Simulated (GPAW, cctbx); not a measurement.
# Bonding in BeZn3Se4 as X-rays see it

Question: by how much does bonding change the structure factors of BeZn3Se4?

The cell is our own: ordered zincblende alloy in the eight-atom cube, 1 of 4 Zn sites given to Be. All numbers below are calculated.

**1. Find the equilibrium geometry**

The density hangs on the geometry, so cell and atoms are relaxed first, with the symmetry held. The cutoff is set higher than for the density because stress converges slowly with plane waves.

Settings: GPAW 26.7.0, PBE, 650 eV, 4×4×4 k-points, Fermi–Dirac width 0.02 eV, BFGS to 0.02 eV/Å.

```text
cell
1.0
     5.600000000    0.000000000    0.000000000
     0.000000000    5.600000000    0.000000000
     0.000000000    0.000000000    5.600000000
Be Se Zn
1 4 3
Direct
0.000000000 0.000000000 0.000000000
0.250000000 0.250000000 0.250000000
0.250000000 0.750000000 0.750000000
0.750000000 0.250000000 0.750000000
0.750000000 0.750000000 0.250000000
0.000000000 0.500000000 0.500000000
0.500000000 0.000000000 0.500000000
0.500000000 0.500000000 0.000000000
```

```console
$ OMP_NUM_THREADS=1 mpirun -n 4 gpaw python run.py > gpaw.log
```

```text
BFGS:    0      -26.626406        1.232380
BFGS:    1      -26.708547        1.088430
BFGS:    2      -26.974444        0.130187
BFGS:    3      -26.977948        0.048954
BFGS:    4      -26.978079        0.047198
BFGS:    5      -26.978407        0.038465
BFGS:    6      -26.978725        0.025721
BFGS:    7      -26.979097        0.014223
cell  5.5955 5.5955 5.5955  90.00 90.00 90.00
volume 175.196 A^3, largest force 0.008 eV/A, largest stress 0.02 GPa
```

After 7 steps the volume has changed by -0.2 % and the energy by -0.353 eV; the largest stress left is 0.02 GPa. It took 88 s on 4 cores of AMD EPYC 7B13 (Zen 3) (shared host), peak memory 1.1 GiB.

Relaxed structure: P-43m (no. 215), a = 5.5955 Å, b = 5.5955 Å, c = 5.5955 Å, α = 90.00°, β = 90.00°, γ = 90.00°.

```csv
atom,mult.,x,y,z
Se1,4,0.2357,0.2357,0.2357
Zn1,3,0,1/2,1/2
Be1,1,0,0,0
```

**2. Density and charge transfer**

X-rays see the whole electron density, so the PAW density is rebuilt with its core regions. Subtracting spherical free atoms from the same code cancels the cores and leaves the deformation density Δρ, the part due to bonding.

Settings: PBE, 600 eV, 4×4×4 k-points, Fermi–Dirac width 0.02 eV; primitive cell of 8 atoms.

```console
$ OMP_NUM_THREADS=1 mpirun -n 4 gpaw python run.py > gpaw.log
```

```text
|iter:   1|       0s |  -27.873156 | +0.55 |       |
|iter:   2|       1s |  -27.689274 | -1.19 | -1.20 |
|iter:   3|       1s |  -27.029476 | -1.33 | -1.24 |
...
|iter:   9|       6s |  -26.977707c| -6.43 | -4.07c|
|iter:  10|       7s |  -26.977708c| -7.17 | -4.67c|
|iter:  11|       7s |  -26.977708c| -7.67c| -5.49c|
```

```text
grid (64, 64, 64)  electrons 230.000  moved by bonding 1.573 e
deformation density beyond 0.5 A of the nuclei: max 0.131, min -0.071 e/A^3
atom        x       y       z   Voronoi charge  moment
Se1    0.2357  0.2357  0.2357     -0.193       0.00
Se2    0.2357  0.7643  0.7643     -0.193       0.00
Se3    0.7643  0.2357  0.7643     -0.193       0.00
Se4    0.7643  0.7643  0.2357     -0.193       0.00
Zn5    0.0000  0.5000  0.5000      0.243       0.00
Zn6    0.5000  0.0000  0.5000      0.243       0.00
Zn7    0.5000  0.5000  0.0000      0.243       0.00
Be8    0.0000  0.0000  0.0000      0.043       0.00
mean inner potential of superposed free atoms 13.492 V
total magnetic moment 0.000 muB
```

Deformation density in a plane through the shortest contact of the Se atom at the origin, in 0.01 e/Å³ (clipped at ±99); x from -1.6 to 3.9 Å, y from 2.4 down to -2.4 Å:

```text
 -7   .   .  -3  -5  -3  -2  -1  -1  -1  -1  -1  -1  -1  -1  -1
 -6   .   .  -4  -5  -2  -1  -1  -1  -1  -1  -1  -1  -1  -1  -1
 -5  -6  -6  -4   1   1   0  -1  -1  -2  -2  -1  -1  -1  -1  -1
 -2  -1   3   8   8   4   1   0  -1  -3  -3  -2  -1  -1  -1  -1
  0   2   6  10   7   2   1   2   0  -3  -5  -3  -2  -1  -1  -1
  0   0   1   0   .  -3   2   8   6   0   2   .  -1  -3  -2  -1
 -1  -1  -3  -3   .   .   2  13  10   5   .   .   0  -5  -3  -2
  0   0   0  -2   .  -2   1   8   6   1   3   .   1  -2  -2  -1
  0   1   2   2  -1  -3  -1   2   1  -1   1   6   8   4   1   0
 -1   0   1   1   0  -1  -1  -1  -1   0   4  10  13   7   2   1
 -1  -1   0   0   0  -1  -1  -1  -1   0   2   5   3  -1   0   4
 -1  -1  -1  -1  -1  -1  -1  -1  -1  -1  -2  -3   .   .  -2   8
 -1  -1  -1  -1  -1  -1  -1  -1  -1  -1  -1  -2   .   .  -2   8
```

Atoms in or within 0.15 Å of the plane: Se (0.0, 0.0), Se (3.0, -2.1), Zn (-0.9, 2.3), Be (2.3, 0.0) Å. Dots mark points within about 0.45 Å of a nucleus; large values next to them are atomic features.

Se gains most (-0.19 e) and Zn loses most (+0.24 e); Se is the most electronegative element, but the order of the others doesn't follow electronegativity. Such charges fall far short of formal ones, since overlapping free atoms already put density on their neighbours. Along the shortest contact from the Se atom at the map's origin, Se–Be at 2.28 Å, Δρ is +0.12 e/Å³ at the midpoint and highest, +0.13, 1.04 Å from Se (points within 0.5 Å of a nucleus left out): a bond charge, the mark of covalency. At the midpoints of other shortest contacts it is +0.09 (Se–Zn, 2.47 Å) e/Å³. Point values carry grid noise of about 0.01 e/Å³. The run needed 11 iterations, 16 s.

**3. From the density to structure factors**

The Fourier components of Δρ, added to those of the free atoms, give the static X-ray structure factors; the Mott–Bethe relation turns them into the Fourier components V of the potential that fast electrons feel.

```text
static structure factors of the conventional cell: F in electrons, V (Mott-Bethe) in volts
   h  k  l      d  |F| table  |F| free   |F| DFT   change   |V| free  |V| DFT  change %
   0  1  0  5.5955    13.608    13.614    13.431   -0.183     0.129    0.279    115.9
   0  1  1  3.9566    23.285    23.275    23.145   -0.130     0.666    0.719      8.0
   1  1  1  3.2306   139.781   139.822   140.287    0.465     6.610    6.484     -1.9
   0  2  0  2.7978    32.301    32.501    32.964    0.463     1.495    1.400     -6.3
   0  2  1  2.5024    31.765    31.687    31.585   -0.102     1.039    1.056      1.6
   1  2  1  2.2844    29.178    29.102    28.990   -0.112     0.994    1.007      1.3
   0  2  2  1.9783   165.411   164.989   164.707   -0.283     6.210    6.239      0.5
   1  2  2  1.8652    12.005    11.878    11.873   -0.005     0.270    0.271      0.1
   0  3  0  1.8652    46.082    45.927    45.836   -0.091     1.489    1.498      0.6
   0  3  1  1.7695    21.896    21.756    21.751   -0.005     0.615    0.615      0.1
   1  3  1  1.6871   110.098   109.757   109.362   -0.395     3.761    3.791      0.8
   2  2  2  1.6153    24.721    24.996    24.790   -0.206     0.718    0.734      2.2
   0  3  2  1.5519     5.415     5.495     5.453   -0.042     0.265    0.268      1.0
   1  3  2  1.4955    22.000    21.902    21.909    0.007     0.630    0.630     -0.0
```

The largest X-ray change is +0.47 e on 111, 0.3 % of |F|. For electrons V goes as (Z − F)/g², so a change of F counts against Z − F, which is small at low angle and wherever the atoms' terms cancel: |V| of 010 moves by +115.9 % (0.13 to 0.28 V) against -1.3 % in |F|. The last three rows still change by up to 0.21 e; the table stops while the angles are still low. The tabulated Hartree–Fock atoms differ from the free DFT atoms by up to 0.42 e, so the choice of reference atom matters too.

**4. Answer**

Bonding moves 1.57 e in the primitive cell of BeZn3Se4 and changes the structure factors of the conventional cell in the table above by at most 0.47 e (111, 0.3 %), and among reflections above 2 % of the strongest by up to 1.4 % (020). The shortest bond, Se–Be, has Δρ = +0.12 e/Å³ at its midpoint, a covalent bond charge. Limits: static density, frozen cores, no spin–orbit coupling.

[Outputs are excerpts: Python notices, other lines and further rows are left out; steps that failed or that the build refused (PBEsol, TPSS) are not shown.]

[Logs are printed without paths, hosts, clocks, repeated set-up lines and the standing remarks that a program may print on its own settings, such as how far it seeks lower states.]
